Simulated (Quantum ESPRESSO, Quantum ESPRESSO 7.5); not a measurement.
**Ga2S2, 1 layer, stepped through the field along the normal**

Wanted: a table for Ga2S2, 1 layer against the field along the normal, and what can be fitted to it.

Calculated with Quantum ESPRESSO 7.5; plane-wave DFT, PBE, GBRV ultrasoft pseudopotentials (geometry by pw.x at PBE-D3(BJ), GBRV ultrasoft).

**1. The structure**

The cell holds 4 atoms: 2 S and 2 Ga. Its edges and angles: a = 3.588 Å, b = 3.588 Å, c = 21.439 Å, α = 90.0°, β = 90.0°, γ = 120.0°. It derives from Ga2S2. Vacuum lies along c.

Coordinates:

```cif
data_structure
_symmetry_space_group_name_H-M 'P 1'
_symmetry_Int_Tables_number 1
_cell_length_a 3.5880
_cell_length_b 3.5880
_cell_length_c 21.4388
_cell_angle_alpha 90.000
_cell_angle_beta 90.000
_cell_angle_gamma 120.000
_cell_volume 239.02
loop_
_atom_site_label
_atom_site_type_symbol
_atom_site_fract_x
_atom_site_fract_y
_atom_site_fract_z
_atom_site_occupancy
S1 S 0.33333 0.66667 0.39648 1
Ga2 Ga 0.00000 0.00000 0.44309 1
Ga3 Ga 0.00000 0.00000 0.55691 1
S4 S 0.33333 0.66667 0.60352 1
```

Set-up: Cell and atoms are relaxed without a field with a D3(BJ) correction and then held. Sawtooth field with dipole correction, 17 Å of vacuum in the starting cell, Fermi-Dirac smearing of 0.002 Ry; bands along a path at each field.

Members -0.05, 0.1, -0.1, 0.2, -0.2, 0.3 and -0.3 took the same steps and show in the table alone.

**2. Variable-cell relaxation of the reference**

What the set-up leaves free in this member is relaxed.

Input file ref.relax.in:

```
&control
  prefix = 'ref.relax'
  outdir = './out'
  pseudo_dir = './pseudo'
  nstep = 80
  forc_conv_thr = 0.0004
  calculation = 'vc-relax'
  etot_conv_thr = 1e-06
/
&system
  ibrav = 0
  nat = 4
  ntyp = 2
  ecutwfc = 50
  ecutrho = 250
  vdw_corr = 'grimme-d3'
  dftd3_version = 4
  occupations = 'smearing'
  smearing = 'fd'
  degauss = 0.004
/
&electrons
  conv_thr = 1e-09
  mixing_beta = 0.4
  electron_maxstep = 120
  mixing_mode = 'plain'
/
&ions
/
&cell
  cell_dofree = '2Dxy'
  press_conv_thr = 0.3
/
ATOMIC_SPECIES
  S   32.0600  s_pbe_v1.4.uspp.F.UPF
  Ga  69.7230  ga_pbe_v1.4.uspp.F.UPF
CELL_PARAMETERS angstrom
  3.58800000000000 0.00000000000000 0.00000000000000
  -1.79400000000000 3.10729914877857 0.00000000000000
  0.00000000000000 0.00000000000000 21.43875161038084
ATOMIC_POSITIONS crystal
  S   0.333333333300 0.666666666700 0.396478309674
  Ga  0.000000000000 0.000000000000 0.443093701435
  Ga  0.000000000000 0.000000000000 0.556906298565
  S   0.333333333300 0.666666666700 0.603521690326
K_POINTS automatic
  12 12 1 0 0 0
```

Started as:

```
> OMP_NUM_THREADS=1 mpirun -n 4 pw.x -nk 4 -in ref.relax.in > ref.relax.out
```

Log:

```text
Program PWSCF v.7.5 starts
[citation notice left out]

     Parallel version (MPI & OpenMP), running on       4 processor cores
     Number of MPI processes:                 4
     Threads/MPI process:                     1

     MPI processes distributed on     1 nodes
[...]
Current dimensions of program PWSCF are:
     Max number of different atomic species (ntypx) = 10
     Max number of k-points (npk) =  40000
     Max angular momentum in pseudopotentials (lmaxx) =  4
     Message from routine setup:
     using ibrav=0 with symmetry is DISCOURAGED, use correct ibrav instead

     K-points division:     npool     =       4
     Subspace diagonalization in iterative solution of the eigenvalue problem:
     a serial algorithm will be used

     G-vector sticks info
     --------------------
     sticks:   dense  smooth     PW     G-vecs:    dense   smooth      PW
     Sum         793     637    187               107567    77091   12441

     Using Slab Decomposition

     bravais-lattice index     =            0
     lattice parameter (alat)  =       6.7803  a.u.
     unit-cell volume          =    1612.9897 (a.u.)^3
     number of atoms/cell      =            4
     number of atomic types    =            2
     number of electrons       =        50.00
     number of Kohn-Sham states=           30
     kinetic-energy cutoff     =      50.0000  Ry
     charge density cutoff     =     250.0000  Ry
     scf convergence threshold =      1.0E-09
     mixing beta               =       0.4000
     number of iterations used =            8  plain     mixing
     energy convergence thresh.=      1.0E-06
     force convergence thresh. =      4.0E-04
     press convergence thresh. =      3.0E-01
     Exchange-correlation=  SLA  PW   PBX  PBC
                           (   1   4   3   4   0   0   0)
     nstep                     =           80

     celldm(1)=   6.780337  celldm(2)=   0.000000  celldm(3)=   0.000000
     celldm(4)=   0.000000  celldm(5)=   0.000000  celldm(6)=   0.000000

     crystal axes: (cart. coord. in units of alat)
               a(1) = (   1.000000   0.000000   0.000000 )
               a(2) = (  -0.500000   0.866025   0.000000 )
               a(3) = (   0.000000   0.000000   5.975126 )

     reciprocal axes: (cart. coord. in units 2 pi/alat)
               b(1) = (  1.000000  0.577350 -0.000000 )
               b(2) = (  0.000000  1.154701  0.000000 )
               b(3) = (  0.000000 -0.000000  0.167360 )

     PseudoPot. # 1 for S  read from file:
     ./pseudo/s_pbe_v1.4.uspp.F.UPF
     Pseudo is Ultrasoft + core correction, Zval =  6.0
     Generated by new atomic code, or converted to UPF format
     Using radial grid of  907 points,  6 beta functions with:
                l(1) =   0
                l(2) =   0
                l(3) =   1
                l(4) =   1
                l(5) =   2
                l(6) =   2
     Q(r) pseudized with  8 coefficients,  rinner =    1.300   1.300   1.300
                                                       1.300   1.300

     PseudoPot. # 2 for Ga read from file:
     ./pseudo/ga_pbe_v1.4.uspp.F.UPF
     Pseudo is Ultrasoft + core correction, Zval = 19.0
     Generated by new atomic code, or converted to UPF format
     Using radial grid of  871 points,  6 beta functions with:
                l(1) =   0
                l(2) =   0
                l(3) =   1
                l(4) =   1
                l(5) =   2
                l(6) =   2
     Q(r) pseudized with  8 coefficients,  rinner =    1.250   1.250   1.250
                                                       1.250   1.250

     atomic species   valence    mass     pseudopotential
     S                 6.00    32.06000     S ( 1.00)
     Ga               19.00    69.72300     Ga( 1.00)

     12 Sym. Ops. (no inversion) found

   Cartesian axes

     site n.     atom                  positions (alat units)
         1        S      tau(   1) = (  -0.0000000   0.5773503   2.3690078  )
         2        Ga     tau(   2) = (   0.0000000   0.0000000   2.6475406  )
         3        Ga     tau(   3) = (   0.0000000   0.0000000   3.3275852  )
         4        S      tau(   4) = (  -0.0000000   0.5773503   3.6061181  )

     --------------------------------------------
     DFT-D3 Dispersion Correction (3-body terms):
     --------------------------------------------
       Reference C6 values for interpolation:

         atom   Coordination number   C6
         S          0.000           268.01
         S          0.995           261.99
         S          1.990           251.62
         Ga         0.000           967.50
         Ga         0.960           843.30
         Ga         1.931           515.75
         Ga         2.923           344.63

       Values used:

         atom   Coordination number  R0_AB[au]  C6      C8
         S          3.116            3.128    251.62  12327.26
         Ga         4.390            3.740    344.63  38742.75
         Ga         4.390            3.740    344.63  38742.75
         S          3.116            3.128    251.62  12327.26

         Molecular C6 ( Ry / a.u.^6 ) =      4729.62

     number of k points=    19  Fermi-Dirac smearing, width (Ry)=  0.0040
                       cart. coord. in units 2pi/alat
        k(    1) = (   0.0000000   0.0000000   0.0000000), wk =   0.0138889
        k(    2) = (   0.0000000   0.0962250   0.0000000), wk =   0.0833333
        k(    3) = (   0.0000000   0.1924501   0.0000000), wk =   0.0833333
        k(    4) = (   0.0000000   0.2886751   0.0000000), wk =   0.0833333
        k(    5) = (   0.0000000   0.3849002   0.0000000), wk =   0.0833333
        k(    6) = (   0.0000000   0.4811252   0.0000000), wk =   0.0833333
        k(    7) = (   0.0000000  -0.5773503   0.0000000), wk =   0.0416667
        k(    8) = (   0.0833333   0.1443376   0.0000000), wk =   0.0833333
        k(    9) = (   0.0833333   0.2405626   0.0000000), wk =   0.1666667
        k(   10) = (   0.0833333   0.3367877   0.0000000), wk =   0.1666667
[...]
k(   19) = (   0.3333333   0.5773503   0.0000000), wk =   0.0277778

     Dense  grid:   107567 G-vectors     FFT dimensions: (  36,  36, 216)

     Smooth grid:    77091 G-vectors     FFT dimensions: (  32,  32, 192)

     Estimated max dynamical RAM per process >     192.20 MB

     Estimated total dynamical RAM >     690.01 MB

     Initial potential from superposition of free atoms

     starting charge      47.9999, renormalised to      50.0000

     negative rho (up, down):  1.795E-04 0.000E+00
[...]
estimated scf accuracy    <       0.00009935 Ry

[...]
iteration #  8     ecut=    50.00 Ry     beta= 0.40
[...]
negative rho (up, down):  8.571E-05 0.000E+00

[...]
End of self-consistent calculation

[...]
the Fermi energy is    -0.5048 ev

!    total energy              =    -879.13438403 Ry
     estimated scf accuracy    <          2.4E-10 Ry
     smearing contrib. (-TS)   =      -0.00000000 Ry
     internal energy E=F+TS    =    -879.13438403 Ry

     The total energy is F=E-TS. E is the sum of the following terms:
     one-electron contribution =   -3692.28006199 Ry
     hartree contribution      =    1847.77227594 Ry
     xc contribution           =    -114.01640175 Ry
     ewald contribution        =    1079.45076657 Ry
     DFT-D3 Dispersion         =      -0.06096280 Ry

     convergence has been achieved in   8 iterations

     negative rho (up, down):  8.571E-05 0.000E+00

     Forces acting on atoms (cartesian axes, Ry/au):

     atom    1 type  1   force =    -0.00000000   -0.00000000   -0.00831221
     atom    2 type  2   force =     0.00000000    0.00000000   -0.01022318
     atom    3 type  2   force =     0.00000000    0.00000000    0.01022318
     atom    4 type  1   force =     0.00000000    0.00000000    0.00831221

     Total force =     0.018634     Total SCF correction =     0.000132

     Computing stress (Cartesian axis) and pressure

     negative rho (up, down):  8.571E-05 0.000E+00
          total   stress  (Ry/bohr**3)                   (kbar)     P=        3.58
   0.00000255  -0.00000000   0.00000000            0.38       -0.00        0.00
  -0.00000000   0.00000255   0.00000000           -0.00        0.38        0.00
  -0.00000000   0.00000000   0.00006799           -0.00        0.00       10.00

     Energy error            =      1.5E-03 Ry
     Gradient error          =      1.0E-02 Ry/Bohr
     Cell gradient error     =      3.8E-01 kbar

     number of scf cycles    =   3
     number of bfgs steps    =   2

     enthalpy           old  =    -879.1329312171 Ry
     enthalpy           new  =    -879.1343840289 Ry

     CASE: enthalpy          _new < enthalpy          _old

     new trust radius        =       0.0205936296 bohr
     new conv_thr            =       0.0000000003 Ry

     new unit-cell volume =   1628.07974 a.u.^3 (   241.25653 Ang^3 )
     density =      1.40112 g/cm^3

CELL_PARAMETERS (angstrom)
   3.604744382  -0.000000000   0.000000000
  -1.802372191   3.121800209   0.000000000
   0.000000000   0.000000000  21.438751610

ATOMIC_POSITIONS (crystal)
S                0.3333333333        0.6666666667        0.3940251959
Ga               0.0000000000       -0.0000000000        0.4441123717
Ga              -0.0000000000        0.0000000000        0.5558876283
S                0.3333333333        0.6666666667        0.6059748041

[...]
NEW-OLD atomic charge density approx. for the potential
     New effective cutoffs (rho, wfc):  249.90   49.94

     negative rho (up, down):  9.064E-05 0.000E+00

     total cpu time spent up to now is      106.0 secs

     per-process dynamical memory:   112.0 Mb

[...]
!    total energy              =    -879.13478740 Ry
[...]
Total force =     0.017373     Total SCF correction =     0.000036
[...]
number of bfgs steps    =   3
[...]
new trust radius        =       0.0226529925 bohr
[...]
!    total energy              =    -879.13521815 Ry
[...]
Total force =     0.013380     Total SCF correction =     0.000011
[...]
number of bfgs steps    =   4
[...]
new trust radius        =       0.0339794888 bohr
[...]
!    total energy              =    -879.13563765 Ry
[...]
Total force =     0.005407     Total SCF correction =     0.000060
[...]
number of bfgs steps    =   5
[...]
new trust radius        =       0.0176003505 bohr
[...]
!    total energy              =    -879.13572916 Ry
[...]
Total force =     0.000460     Total SCF correction =     0.000052
[...]
number of bfgs steps    =   6
[...]
new trust radius        =       0.0046011749 bohr
[...]
!    total energy              =    -879.13575436 Ry
[...]
Total force =     0.001604     Total SCF correction =     0.000006
[...]
number of bfgs steps    =   7
[...]
new trust radius        =       0.0050612924 bohr
[...]
Self-consistent Calculation

     iteration #  1     ecut=    50.00 Ry     beta= 0.40
     Davidson diagonalization with overlap
     ethr =  1.00E-06,  avg # of iterations =  3.0

     Threshold (ethr) on eigenvalues was too large:
     Diagonalizing with lowered threshold

     Davidson diagonalization with overlap
     ethr =  4.55E-09,  avg # of iterations =  6.2

     negative rho (up, down):  7.865E-05 0.000E+00

     total cpu time spent up to now is      268.8 secs

     total energy              =    -879.13577696 Ry
     estimated scf accuracy    <       0.00000326 Ry

[...]
iteration #  8     ecut=    50.00 Ry     beta= 0.40
[...]
negative rho (up, down):  8.259E-05 0.000E+00

[...]
End of self-consistent calculation

          k = 0.0000 0.0000 0.0000 (  9673 PWs)   bands (ev):

   -95.3643 -95.3643 -95.3633 -95.3633 -95.3266 -95.3120 -15.9772 -15.8387
   -15.8387 -15.7802 -15.7802 -15.7568 -15.7568 -15.7050 -15.6098 -15.6098
   -15.0987 -14.7861  -7.7531  -5.0520  -2.6247  -2.6247  -2.5278  -2.5278
    -1.8712   0.7662   1.8362   3.5822   3.5822   3.9776

          k = 0.0000 0.0959 0.0000 (  9661 PWs)   bands (ev):

   -95.3643 -95.3643 -95.3633 -95.3633 -95.3266 -95.3120 -15.9820 -15.8602
   -15.8366 -15.8296 -15.7759 -15.7588 -15.7548 -15.6757 -15.6103 -15.6003
   -15.0013 -14.7063  -7.7028  -5.0471  -3.1274  -3.0037  -2.7357  -2.6262
    -1.8026   1.1654   2.2152   3.2458   3.7168   4.0825

          k = 0.0000 0.1917 0.0000 (  9667 PWs)   bands (ev):

   -95.3644 -95.3643 -95.3633 -95.3633 -95.3266 -95.3121 -16.0037 -15.9010
   -15.8920 -15.8320 -15.7643 -15.7642 -15.7481 -15.6596 -15.6116 -15.5710
   -14.7405 -14.4797  -7.5873  -5.1731  -4.0878  -3.7997  -3.0135  -2.8748
    -1.7679   1.7181   2.1053   3.4658   3.9872   4.0013

          k = 0.0000 0.2876 0.0000 (  9645 PWs)   bands (ev):

   -95.3644 -95.3644 -95.3633 -95.3632 -95.3266 -95.3121 -16.0434 -15.9621
   -15.9035 -15.8281 -15.7718 -15.7482 -15.7365 -15.6600 -15.6133 -15.5388
   -14.3672 -14.1430  -7.5530  -5.8378  -4.9188  -4.0496  -3.3467  -3.1769
    -1.8700   1.4337   1.7438   3.7794   3.7898   4.2024

          k = 0.0000 0.3834 0.0000 (  9635 PWs)   bands (ev):

   -95.3644 -95.3644 -95.3633 -95.3632 -95.3266 -95.3121 -16.0824 -16.0071
   -15.9035 -15.8264 -15.7792 -15.7322 -15.7225 -15.6642 -15.6148 -15.5139
   -13.9424 -13.7573  -7.8415  -6.7405  -5.1996  -3.8907  -3.6413  -3.4465
    -2.2006   0.9846   1.4204   3.4007   3.4848   4.2351

          k = 0.0000 0.4793 0.0000 (  9606 PWs)   bands (ev):

   -95.3644 -95.3643 -95.3633 -95.3632 -95.3266 -95.3121 -16.1086 -16.0345
   -15.9013 -15.8262 -15.7846 -15.7206 -15.7111 -15.6678 -15.6157 -15.4983
   -13.5719 -13.4258  -8.3121  -7.4386  -4.9902  -3.8384  -3.6847  -3.6279
    -2.6859   0.7986   1.1114   3.0136   3.1890   4.1920

[...]
the Fermi energy is    -0.5390 ev

!    total energy              =    -879.13577806 Ry
     estimated scf accuracy    <          3.6E-12 Ry
     smearing contrib. (-TS)   =      -0.00000000 Ry
     internal energy E=F+TS    =    -879.1
```

The job ended after 7.8 min (4 MPI ranks of Arm Neoverse V1, shared host; peak memory 0.87 GiB; 31 min of CPU time).

Relaxation path:

```csv
step,energy less that of the first step (eV),largest force (eV/Å),volume (Å³)
1,0.0000,0.8490,239.02
2,-0.0428,0.5443,239.92
3,-0.0625,0.2628,240.96
4,-0.0680,0.2857,241.26
5,-0.0739,0.2302,241.46
6,-0.0796,0.0959,241.58
7,-0.0808,0.0076,241.41
8,-0.0812,0.0272,241.15
9,-0.0815,0.0407,240.84
10,-0.0819,0.0461,240.39
11,-0.0823,0.0389,239.71
12,-0.0825,0.0171,239.13
13,-0.0825,0.0065,239.10
14,-0.0825,0.0064,239.10
```

```csv
cell as run,before,after,change
a (Å),3.588,3.589,+0.0 %
b (Å),3.588,3.589,+0.0 %
```

The atoms that moved most (Å, along periodic axes as changes of fractional coordinates times the final cell, across vacuum about the mean position):

```csv
atom,dx,dy,dz,length
S1,0.000,0.000,-0.101,0.101
S4,0.000,0.000,0.101,0.101
Ga3,0.000,0.000,0.006,0.006
Ga2,0.000,0.000,-0.006,0.006
```

Final coordinates:

```xyz
4
Lattice="3.5886 0.0000 0.0000 -1.7943 3.1078 0.0000 0.0000 0.0000 21.4388" Properties=species:S:1:pos:R:3
S     0.0000    2.0719    8.3986
Ga    0.0000    0.0000    9.4937
Ga    0.0000    0.0000   11.9451
S     0.0000    2.0719   13.0401
```

 The last row is no step: it is a fresh SCF in the final cell with a new plane-wave basis, -0 meV from the row before.

This step gave:

| Quantity | Value |
| --- | --- |
| free energy | -11961.2527 eV |
| Fermi energy | -0.4572 eV |

(Continued in part 2 of 4.)

[Logs are printed without paths, hosts, clocks, repeated set-up lines and the standing remarks that a program may print on its own settings, such as how far it seeks lower states.]

[Hosts, paths, dates, database ids (printed as entryN), source tags and the programs' standing remarks are cut or masked in the printed files.]

[Maps of the electrostatic potential energy from the unnamed code leave out the sawtooth potential of an applied field or a dipole correction, so their vacuum need not be flat; planar profiles and work functions include it.]
